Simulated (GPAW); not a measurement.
## Magnetic state of 1 ML Cr on Ta(001), 3 substrate layers from several starts

Wanted: the moments of 1 ML Cr on Ta(001), 3 substrate layers and the energy of each order that was tried.

Program: GPAW 26.7.0. Level of theory: PBE; plane waves with GPAW's PAW setups, scalar-relativistic. Results are calculated unless marked as measured.

## (1) The starting structure

The cell holds 4 atoms: 3 Ta and 1 Cr. Cell: a = 3.303 Å, b = 3.303 Å, c = 18.678 Å, α = 90.0°, β = 90.0°, γ = 90.0°. pseudomorphic film on the substrate's lattice, hard-sphere layer spacings, unrelaxed, 14 A of vacuum. Vacuum lies along c.

## (2) Run 1 (ferro +)

Parallel moments need no larger cell; this start tests for a ferromagnetic state only.

The input, order1.py:

```python
import json
import numpy as np
from ase import Atoms
from ase.parallel import paropen, parprint
from gpaw import GPAW

atoms = Atoms(['Ta', 'Ta', 'Ta', 'Cr'],
    cell=[[3.30256, 0.0, 0.0],
         [0.0, 3.30256, 0.0],
         [0.0, 0.0, 18.677668]],
    scaled_positions=[[0.0, 0.0, 0.374779],
         [0.5, 0.5, 0.463188],
         [0.0, 0.0, 0.551598],
         [0.5, 0.5, 0.625221]],
    pbc=True,
    magmoms=[0.0, 0.0, 0.0, 2.5])
atoms.calc = GPAW(mode={'name': 'pw', 'ecut': 500},
    xc='PBE',
    kpts={'size': (10, 10, 1), 'gamma': True},
    occupations={'name': 'fermi-dirac', 'width': 0.05},
    convergence={'density': 1e-05, 'energy': 1e-05},
    maxiter=250,
    symmetry={'tolerance': 1e-4},
    txt='order1.txt')
e = atoms.get_potential_energy(force_consistent=True)
res = {'free_energy': e, 'energy_sigma0': atoms.get_potential_energy(), 'fermi_energy': atoms.calc.get_fermi_level()}
res['moments'] = atoms.get_magnetic_moments().tolist()
res['total'] = atoms.get_magnetic_moment()
parprint('site moments (muB):', np.round(res['moments'], 3))
parprint(f"total moment: {res['total']:.3f} muB")
parprint(f'free energy: {e:.6f} eV')
atoms.calc.write('order1.gpw')
with paropen('results.json', 'w') as f:
    json.dump(res, f)
```

Command:

```console
$ OMP_NUM_THREADS=1 mpirun -n 4 gpaw python order1.py > order1.log
```

Output:

```text
site moments (muB): [ 0.121  0.011 -0.35   2.593]
total moment: 2.730 muB
free energy: -35.175970 eV

--- order1.txt ---
Input parameters:
  mode=PW(ecut=500),
  convergence={'density': 1e-05, 'energy': 1e-05},
  kpts=MonkhorstPack(size=(10, 10, 1), gamma=True),
  maxiter=250,
  occupations=Occupations(name='fermi-dirac', width=0.05),
  symmetry=Symmetry(tolerance=0.0001),
  xc=XC(name='PBE')

Diagonalizing LCAO Hamiltonian
Converting LCAO to pw mode
   .-------.
  /|       |
 * |       |
 | |       |
 | |       |
 | |       |
 | |       |
 | |       |
 | |       |
 | |       |
 | |  Cr   |
 | |       |
 Ta|       |
 | |  Ta   |
 | |       |
 | |       |
 Ta|       |
 | |       |
 | |       |
 | |       |
 | |       |
 | |       |
 | |       |
 | .-------.
 |/       /
 *-------*

Atoms  # Å, Bohr magnetons
|   | symbol |        x |        y |         z |    initial magnetic moments |
|---|--------|----------|----------|-----------|-----------------------------|
| 0 |     Ta | 0.000000 | 0.000000 |  6.999998 | ( 0.0000,  0.0000,  0.0000) |
| 1 |     Ta | 1.651280 | 1.651280 |  8.651272 | ( 0.0000,  0.0000,  0.0000) |
| 2 |     Ta | 0.000000 | 0.000000 | 10.302564 | ( 0.0000,  0.0000,  0.0000) |
| 3 |     Cr | 1.651280 | 1.651280 | 11.677670 | ( 0.0000,  0.0000,  2.5000) |

Unit cell  # Å
| periodic |        x |        y |         z |   lengths |    angles |
|----------|----------|----------|-----------|-----------|-----------|
|      yes | 3.302560 | 0.000000 |  0.000000 |  3.302560 | 90.000000 |
|      yes | 0.000000 | 3.302560 |  0.000000 |  3.302560 | 90.000000 |
|      yes | 0.000000 | 0.000000 | 18.677668 | 18.677668 | 90.000000 |

Number of symmetries: 8

BZ-sampling:
  Number of BZ points: 100
  Number of IBZ points: 21

  Monkhorst-Pack size: [10, 10, 1]
  Monkhorst-Pack shift: [0.05, 0.05, 0.0]

K-points  # in reciprocal-cell coordinates
|     |                                coordinates |     weight |
|-----|--------------------------------------------|------------|
|   0 | (  0.00000000,   0.00000000,   0.00000000) | 0.01000000 |
|   1 | (  0.10000000,   0.00000000,   0.00000000) | 0.04000000 |
|   2 | (  0.10000000,   0.10000000,   0.00000000) | 0.04000000 |
|   3 | (  0.20000000,   0.00000000,   0.00000000) | 0.04000000 |
|   4 | (  0.20000000,   0.10000000,   0.00000000) | 0.08000000 |
|   5 | (  0.20000000,   0.20000000,   0.00000000) | 0.04000000 |
|   6 | (  0.30000000,   0.00000000,   0.00000000) | 0.04000000 |
|   7 | (  0.30000000,   0.10000000,   0.00000000) | 0.08000000 |
|   8 | (  0.30000000,   0.20000000,   0.00000000) | 0.08000000 |
|   9 | (  0.30000000,   0.30000000,   0.00000000) | 0.04000000 |
| ... |                                            |            |
|  20 | (  0.50000000,   0.50000000,   0.00000000) | 0.01000000 |

Plane wave coefficients: 5214
Cutoff: 500.0 eV

Spin-components: 2 (collinear spins)
Bands:           33
Projectors:      24
Spin-degeneracy: 1
Datatype:        complex128

Parallelization:
  kpt:    4
  domain: 1
  band:   1

Density:
  Valence electrons: 45.0
  Components: 2
  Grid points: [18 18 98]
  Charge: 0.0  # |e|

Potential:
  Grid points: [18 18 98]

species:
  Ta:
    name:    Tantalum
    Z:       73.0
    valence: 13
    core:    60
    charge:  0.0  # [|e|]
    compensation charges:
      type: gauss
      rc: 0.42  # [Å]
      lmax: 2
    cutoffs:
      filter: 2.36  # [Å]
      core: 3.45  # [Å]
    projectors
    | kind |    occ | energy [eV] | rcut [Å] |
    |------|--------|-------------|----------|
    |   5s |  2.000 |     -72.790 |    1.365 |
    |   6s |  2.000 |      -5.429 |    1.365 |
    |   5p |  6.000 |     -39.427 |    1.349 |
    |   6p |  0.000 |      -1.396 |    1.349 |
    |   5d |  3.000 |      -3.603 |    1.307 |
    |    d |        |      23.609 |    1.307 |

    Using partial waves for Ta as LCAO basis

  Cr:
    name:    Chromium
    Z:       24.0
    valence: 6
    core:    18
    charge:  0.0  # [|e|]
    compensation charges:
      type: gauss
      rc: 0.35  # [Å]
      lmax: 2
    cutoffs:
      filter: 2.14  # [Å]
      core: 3.04  # [Å]
    projectors
    | kind |    occ | energy [eV] | rcut [Å] |
    |------|--------|-------------|----------|
    |   4s |  1.000 |      -4.007 |    1.164 |
    |   4p |  0.000 |      -0.989 |    1.217 |
    |   3d |  5.000 |      -2.913 |    1.111 |
    |    s |        |      23.205 |    1.164 |
    |    p |        |      26.223 |    1.217 |
    |    d |        |      24.299 |    1.111 |

    Using partial waves for Cr as LCAO basis

Reference energy: -1301099.701652  # eV

eigensolver:
  PPCG
  Converge bands: occupied
  niter=2

density mixing:
  MSR1-Mixer
  Pratt-step length: 0.05
  Maximum mixing coefficient: 0.75
  Old densities: 10
  SVD Regularization: 0.005
  Good broyden scale: 1.0
  Trust region scale: 1.0
  Backstep threshold: 4.0
  History deletion threshold: 6.0
  Fourier metric: weight=20.0, sigma=0.015

occupation numbers:
  Fermi-Dirac:
    width: 0.0500  # eV

poisson solver:
  ecut: 4000.0  # eV

xc functional:
  name: PBE with 2 nearest neighbor stencil

convergence criteria:
- Maximum integral of absolute [dens]ity change: 1e-05 electrons / valence electron
- Maximum [total energy] change in last 3 cyles: 1e-05 eV / valence electron
- Maximum integral of absolute [eigenst]ate change: 4e-08 eV^2 / valence electron
maximum number of iterations: 250

SCF iterations
|iter     |      energy | eigst |  dens |  magmom |
|---------|-------------|-------|-------|---------|
|iter:   1|       0s |  -41.520029 | +0.08 |       |  +2.4878|
|iter:   2|       4s |  -45.048574 | -0.13 | -0.71 |  +2.4208|
|iter:   3|       7s |  -36.933188 | -0.74 | -0.61 |  +2.4211|
|iter:   4|      11s |  -35.927977 | -1.27 | -0.93 |  +2.3960|
|iter:   5|      15s |  -35.670365 | -0.98 | -1.04 |  +2.3679|
|iter:   6|      18s |  -35.337902 | -1.92 | -1.08 |  +2.3716|
|iter:   7|      22s |  -35.199950 | -1.97 | -1.15 |  +2.3570|
|iter:   8|      26s |  -35.138232 | -1.53 | -1.24 |  +2.3333|
|iter:   9|      29s |  -35.059667 | -1.84 | -1.29 |  +2.3092|
|iter:  10|      33s |  -35.057177 | -2.08 | -1.42 |  +2.2933|
|iter:  11|      37s |  -35.075204 | -2.42 | -1.50 |  +2.2821|
|iter:  12|      41s |  -35.105137 | -2.53 | -1.65 |  +2.2974|
|iter:  13|      45s |  -35.146313 | -2.67 | -1.82 |  +2.3788|
|iter:  14|      49s |  -35.167414 | -2.44 | -1.78 |  +2.5009|
|iter:  15|      53s |  -35.156220 | -2.81 | -1.91 |  +2.6082|
|iter:  16|      57s |  -35.157235 | -3.48 | -2.34 |  +2.6948|
|iter:  17|      60s |  -35.157360 | -4.48 | -2.86 |  +2.7103|
|iter:  18|      64s |  -35.157463c| -5.03 | -3.16 |  +2.7212|
|iter:  19|      68s |  -35.157482c| -5.61 | -3.44 |  +2.7239|
|iter:  20|      72s |  -35.157487c| -5.99 | -3.53 |  +2.7270|
|iter:  21|      76s |  -35.157493c| -6.56 | -3.91 |  +2.7292|
|iter:  22|      80s |  -35.157492c| -6.92 | -4.21 |  +2.7299|
|iter:  23|      84s |  -35.157496c| -7.31 | -4.33 |  +2.7300|
|iter:  24|      87s |  -35.157494c| -7.49c| -4.49 |  +2.7300|
|iter:  25|      89s |  -35.157495c| -7.58c| -4.75 |  +2.7302|
|iter:  26|      91s |  -35.157495c| -8.04c| -5.25c|  +2.7301|

Converged in 26 steps
Energy contributions relative to reference atoms: (reference = -1301099.701652)

Energy contributions:
  Kinetic:          -5.535805
  Coulomb:          -2.675022
  Zero:             -0.681487
  External:          0.000000
  Xc:              -26.246706
  Entropy:          -0.036951
  Spinorbit:         0.000000
  ----------------------------
  Free energy:     -35.175970
  Extrapolated:    -35.157495

dipole moment: (-23.739952, -23.739952, 0.029834)  # |e|*Ang

Total magnetic moment: (0.000000, 0.000000, 2.730130)

Local magnetic moments
|        x |        y |         z |
|----------|----------|-----------|
| 0.000000 | 0.000000 |  0.121253 |  # Ta   0
| 0.000000 | 0.000000 |  0.010736 |  # Ta   1
| 0.000000 | 0.000000 | -0.349871 |  # Ta   2
| 0.000000 | 0.000000 |  2.592784 |  # Cr   3

Fermi level: 1.421
Eigenvalues  # (at kpt = [0.000, 0.000, 0.000])
| band index |      eig [eV] | occ [0-1] |      eig [eV] | occ [0-1] |
|------------|---------------|-----------|---------------|-----------|
|          0 |       -66.721 |     1.000 |       -66.666 |     1.000 |
|        ... |               |           |               |           |
|         14 |        -2.152 |     1.000 |        -2.097 |     1.000 |
|         15 |        -2.073 |     1.000 |        -1.995 |     1.000 |
|         16 |        -1.328 |     1.000 |        -0.744 |     1.000 |
|         17 |        -0.911 |     1.000 |        -0.462 |     1.000 |
|         18 |         0.540 |     1.000 |         1.374 |     0.719 |
|         19 |         0.560 |     1.000 |         1.851 |     0.000 |
|         20 |         0.560 |     1.000 |         1.851 |     0.000 |
|         21 |         0.846 |     1.000 |         2.000 |     0.000 |
|         22 |         1.151 |     0.995 |         2.071 |     0.000 |
|         23 |         1.311 |     0.901 |         2.437 |     0.000 |
|         24 |         1.875 |     0.000 |         2.437 |     0.000 |
|         25 |         1.875 |     0.000 |         2.531 |     0.000 |
|         26 |         2.609 |     0.000 |         3.171 |     0.000 |
|         27 |         2.811 |     0.000 |         3.245 |     0.000 |
|         28 |         2.811 |     0.000 |         3.245 |     0.000 |
|        ... |               |           |               |           |
|         32 |         5.058 |     0.000 |         5.219 |     0.000 |

No gap
No difference between direct/indirect transitions
```

The job ended after 1.7 min (4 MPI ranks of Arm Neoverse V1, shared host; peak memory 1.1 GiB).

Spin moment in the augmentation sphere by atom:

```tsv
atom	spin moment in the augmentation sphere (μB)
Ta1	0.12
Ta2	0.01
Ta3	-0.35
Cr4	2.59
```

This step gave:

* magnetization: 2.730 μB
* final state: ferromagnetic

After 26 cycles the largest moment stands at 2.59 μB.

## (3) Run 2 (antiferro q=(0,1/2,0) +-)

An opposed order shows whether the pairs that it reverses prefer unlike signs.

The cell is doubled to 8 atoms to hold this order. Its mesh is chosen so that both cells sample the same points.

The input, order2.py:

```python
import json
import numpy as np
from ase import Atoms
from ase.parallel import paropen, parprint
from gpaw import GPAW

atoms = Atoms(['Ta', 'Ta', 'Ta', 'Ta', 'Ta', 'Ta', 'Cr', 'Cr'],
    cell=[[3.30256, 0.0, 0.0],
         [0.0, 6.60512, 0.0],
         [0.0, 0.0, 18.677668]],
    scaled_positions=[[0.0, 0.0, 0.374779],
         [0.0, 0.5, 0.374779],
         [0.5, 0.25, 0.463188],
         [0.5, 0.75, 0.463188],
         [0.0, 0.0, 0.551598],
         [0.0, 0.5, 0.551598],
         [0.5, 0.25, 0.625221],
         [0.5, 0.75, 0.625221]],
    pbc=True,
    magmoms=[0.0, 0.0, 0.0, 0.0, 0.0, 0.0, 2.5, -2.5])
atoms.calc = GPAW(mode={'name': 'pw', 'ecut': 500},
    xc='PBE',
    kpts={'size': (10, 5, 1), 'gamma': True},
    occupations={'name': 'fermi-dirac', 'width': 0.05},
    convergence={'density': 1e-05, 'energy': 1e-05},
    maxiter=250,
    symmetry={'tolerance': 1e-4},
    txt='order2.txt')
e = atoms.get_potential_energy(force_consistent=True)
res = {'free_energy': e, 'energy_sigma0': atoms.get_potential_energy(), 'fermi_energy': atoms.calc.get_fermi_level()}
res['moments'] = atoms.get_magnetic_moments().tolist()
res['total'] = atoms.get_magnetic_moment()
parprint('site moments (muB):', np.round(res['moments'], 3))
parprint(f"total moment: {res['total']:.3f} muB")
parprint(f'free energy: {e:.6f} eV')
atoms.calc.write('order2.gpw')
with paropen('results.json', 'w') as f:
    json.dump(res, f)
```

Command:

```console
$ OMP_NUM_THREADS=1 mpirun -n 4 gpaw python order2.py > order2.log
```

Output:

```text
site moments (muB): [-0.    -0.    -0.053  0.053  0.     0.     2.744 -2.744]
total moment: -0.000 muB
free energy: -70.264392 eV

--- order2.txt ---
Input parameters:
  mode=PW(ecut=500),
  convergence={'density': 1e-05, 'energy': 1e-05},
  kpts=MonkhorstPack(size=(10, 5, 1), gamma=True),
  maxiter=250,
  occupations=Occupations(name='fermi-dirac', width=0.05),
  symmetry=Symmetry(tolerance=0.0001),
  xc=XC(name='PBE')

Diagonalizing LCAO Hamiltonian
Converting LCAO to pw mode
     .-------.
    /|       |
   / |       |
  /  |       |
 *   |       |
 |   |       |
 |   |       |
 |   |       |
 |   |       |
 |   |       |
 |   |  Cr   |
 |   |       |
 | Ta|Cr     |
 |   |  Ta   |
 Ta  |       |
 |   |Ta     |
 | Ta|       |
 |   |       |
 Ta  |       |
 |   |       |
 |   |       |
 |   |       |
 |   |       |
 |   .-------.
 |  /       /
 | /       /
 |/       /
 *-------*

Atoms  # Å, Bohr magnetons
|   | symbol |        x |        y |         z |    initial magnetic moments |
|---|--------|----------|----------|-----------|-----------------------------|
| 0 |     Ta | 0.000000 | 0.000000 |  6.999998 | ( 0.0000,  0.0000,  0.0000) |
| 1 |     Ta | 0.000000 | 3.302560 |  6.999998 | ( 0.0000,  0.0000,  0.0000) |
| 2 |     Ta | 1.651280 | 1.651280 |  8.651272 | ( 0.0000,  0.0000,  0.0000) |
| 3 |     Ta | 1.651280 | 4.953840 |  8.651272 | ( 0.0000,  0.0000,  0.0000) |
| 4 |     Ta | 0.000000 | 0.000000 | 10.302564 | ( 0.0000,  0.0000,  0.0000) |
| 5 |     Ta | 0.000000 | 3.302560 | 10.302564 | ( 0.0000,  0.0000,  0.0000) |
| 6 |     Cr | 1.651280 | 1.651280 | 11.677670 | ( 0.0000,  0.0000,  2.5000) |
| 7 |     Cr | 1.651280 | 4.953840 | 11.677670 | ( 0.0000,  0.0000, -2.5000) |

Unit cell  # Å
| periodic |        x |        y |         z |   lengths |    angles |
|----------|----------|----------|-----------|-----------|-----------|
|      yes | 3.302560 | 0.000000 |  0.000000 |  3.302560 | 90.000000 |
|      yes | 0.000000 | 6.605120 |  0.000000 |  6.605120 | 90.000000 |
|      yes | 0.000000 | 0.000000 | 18.677668 | 18.677668 | 90.000000 |

Number of symmetries: 2

BZ-sampling:
  Number of BZ points: 50
  Number of IBZ points: 18

  Monkhorst-Pack size: [10, 5, 1]
  Monkhorst-Pack shift: [0.05, 0.0, 0.0]

Plane wave coefficients: 10401
Cutoff: 500.0 eV

Spin-components: 2 (collinear spins)
Bands:           58
Projectors:      48
Spin-degeneracy: 1
Datatype:        complex128

Parallelization:
  kpt:    4
  domain: 1
  band:   1

Density:
  Valence electrons: 90.0
  Components: 2
  Grid points: [18 35 98]
  Charge: 0.0  # |e|

Potential:
  Grid points: [18 35 98]

[... setups left out ...]
Reference energy: -2602199.403305  # eV

eigensolver:
  PPCG
  Converge bands: occupied
  niter=2

density mixing:
  MSR1-Mixer
  Pratt-step length: 0.05
  Maximum mixing coefficient: 0.75
  Old densities: 10
  SVD Regularization: 0.005
  Good broyden scale: 1.0
  Trust region scale: 1.0
  Backstep threshold: 4.0
  History deletion threshold: 6.0
  Fourier metric: weight=20.0, sigma=0.015

occupation numbers:
  Fermi-Dirac:
    width: 0.0500  # eV

poisson solver:
  ecut: 4000.0  # eV

xc functional:
  name: PBE with 2 nearest neighbor stencil

convergence criteria:
- Maximum integral of absolute [dens]ity change: 1e-05 electrons / valence electron
- Maximum [total energy] change in last 3 cyles: 1e-05 eV / valence electron
- Maximum integral of absolute [eigenst]ate change: 4e-08 eV^2 / valence electron
maximum number of iterations: 250

SCF iterations
|iter     |      energy | eigst |  dens |  magmom |
|---------|-------------|-------|-------|---------|
|iter:   1|       0s |  -83.205391 | +0.16 |       |  -0.0000|
|iter:   2|      11s |  -89.325447 | +0.31 | -0.73 |  +0.0000|
|iter:   3|      22s |  -73.261706 | -0.39 | -0.64 |  -0.0000|
|iter:   4|      33s |  -71.351740 | -0.65 | -0.98 |  -0.0000|
|iter:   5|      44s |  -71.107952 | -0.91 | -1.09 |  -0.0000|
|iter:   6|      55s |  -70.566571 | -0.88 | -1.13 |  -0.0000|
|iter:   7|      65s |  -70.145212 | -1.44 | -1.20 |  -0.0000|
|iter:   8|      76s |  -70.067848 | -1.92 | -1.34 |  -0.0000|
|iter:   9|      87s |  -69.954736 | -1.94 | -1.37 |  -0.0000|
|iter:  10|      98s |  -69.979132 | -2.38 | -1.50 |  -0.0000|
[... 11 iterations left out ...]
|iter:  22|     230s |  -70.222088c| -5.53 | -3.50 |  -0.0000|
|iter:  23|     241s |  -70.222072c| -5.93 | -3.92 |  +0.0000|
|iter:  24|     252s |  -70.222080c| -6.12 | -4.03 |  -0.0000|
|iter:  25|     263s |  -70.222103c| -6.27 | -4.09 |  +0.0000|
|iter:  26|     274s |  -70.222082c| -6.69 | -3.96 |  -0.0000|
|iter:  27|     284s |  -70.222078c| -6.85 | -4.19 |  +0.0000|
|iter:  28|     295s |  -70.222082c| -7.03 | -4.34 |  -0.0000|
|iter:  29|     306s |  -70.222073c| -7.47c| -4.42 |  -0.0000|
|iter:  30|     311s |  -70.222074c| -7.88c| -4.92 |  -0.0000|
|iter:  31|     316s |  -70.222073c| -8.03c| -5.12c|  -0.0000|

Converged in 31 steps
Energy contributions relative to reference atoms: (reference = -2602199.403305)

Energy contributions:
  Kinetic:         -10.472426
  Coulomb:          -5.685060
  Zero:             -1.365779
  External:          0.000000
  Xc:              -52.656489
  Entropy:          -0.084639
  Spinorbit:         0.000000
  ----------------------------
  Free energy:     -70.264392
  Extrapolated:    -70.222073

dipole moment: (-47.480382, -47.480361, 0.047079)  # |e|*Ang

Total magnetic moment: (0.000000, 0.000000, -0.000003)

Local magnetic moments
|        x |        y |         z |
|----------|----------|-----------|
| 0.000000 | 0.000000 | -0.000000 |  # Ta   0
| 0.000000 | 0.000000 | -0.000001 |  # Ta   1
| 0.000000 | 0.000000 | -0.053106 |  # Ta   2
| 0.000000 | 0.000000 |  0.053105 |  # Ta   3
| 0.000000 | 0.000000 |  0.000001 |  # Ta   4
| 0.000000 | 0.000000 |  0.000002 |  # Ta   5
| 0.000000 | 0.000000 |  2.743803 |  # Cr   6
| 0.000000 | 0.000000 | -2.743808 |  # Cr   7

Fermi level: 1.447
Eigenvalues  # (at kpt = [0.000, 0.000, 0.000])
| band index |      eig [eV] | occ [0-1] |      eig [eV] | occ [0-1] |
|------------|---------------|-----------|---------------|-----------|
|          0 |       -66.719 |     1.000 |       -66.719 |     1.000 |
|        ... |               |           |               |           |
|         36 |        -0.120 |     1.000 |        -0.120 |     1.000 |
|         37 |         0.052 |     1.000 |         0.052 |     1.000 |
|         38 |         0.603 |     1.000 |         0.603 |     1.000 |
|         39 |         0.880 |     1.000 |         0.880 |     1.000 |
|         40 |         0.882 |     1.000 |         0.882 |     1.000 |
|         41 |         0.915 |     1.000 |         0.915 |     1.000 |
|         42 |         1.192 |     0.994 |         1.192 |     0.994 |
|         43 |         1.333 |     0.907 |         1.333 |     0.907 |
|         44 |         1.760 |     0.002 |         1.760 |     0.002 |
|         45 |         1.803 |     0.001 |         1.803 |     0.001 |
|         46 |         1.809 |     0.001 |         1.809 |     0.001 |
|         47 |         1.963 |     0.000 |         1.963 |     0.000 |
|         48 |         2.019 |     0.000 |         2.019 |     0.000 |
|         49 |         2.093 |     0.000 |         2.093 |     0.000 |
|         50 |         2.329 |     0.000 |         2.329 |     0.000 |
|         51 |         2.654 |     0.000 |         2.654 |     0.000 |
|        ... |               |           |               |           |
|         57 |         3.985 |     0.000 |         3.985 |     0.000 |

No gap
No difference between direct/indirect transitions
```

The job ended after 5.6 min (4 MPI ranks; peak memory 1.8 GiB).

Spin moment in the augmentation sphere by atom:

```tsv
atom	spin moment in the augmentation sphere (μB)
Ta1	0.00
Ta2	0.00
Ta3	-0.05
Ta4	0.05
Ta5	0.00
Ta6	0.00
Cr7	2.74
Cr8	-2.74
```

Read from the output:

```
magnetization : 0 μB
final state   : antiferromagnetic
```

It lies 43.8 meV a seeded atom over the first start, and its largest moment is 2.74 μB against 2.59 μB.

(Part 1 of 2 ends here.)

[Logs and program files are shortened in this print: banners, set-up blocks, solver, clock and traceback lines can be left out without a mark of their own.]

[Logs are printed without paths, hosts, clocks, repeated set-up lines and the standing remarks that a program may print on its own settings, such as how far it seeks lower states.]

[Hosts, paths, dates, database ids (printed as entryN), source tags and the programs' standing remarks are cut or masked in the printed files.]

[Where a cell is said to come from a database of computed structures, the database is the Materials Project.]
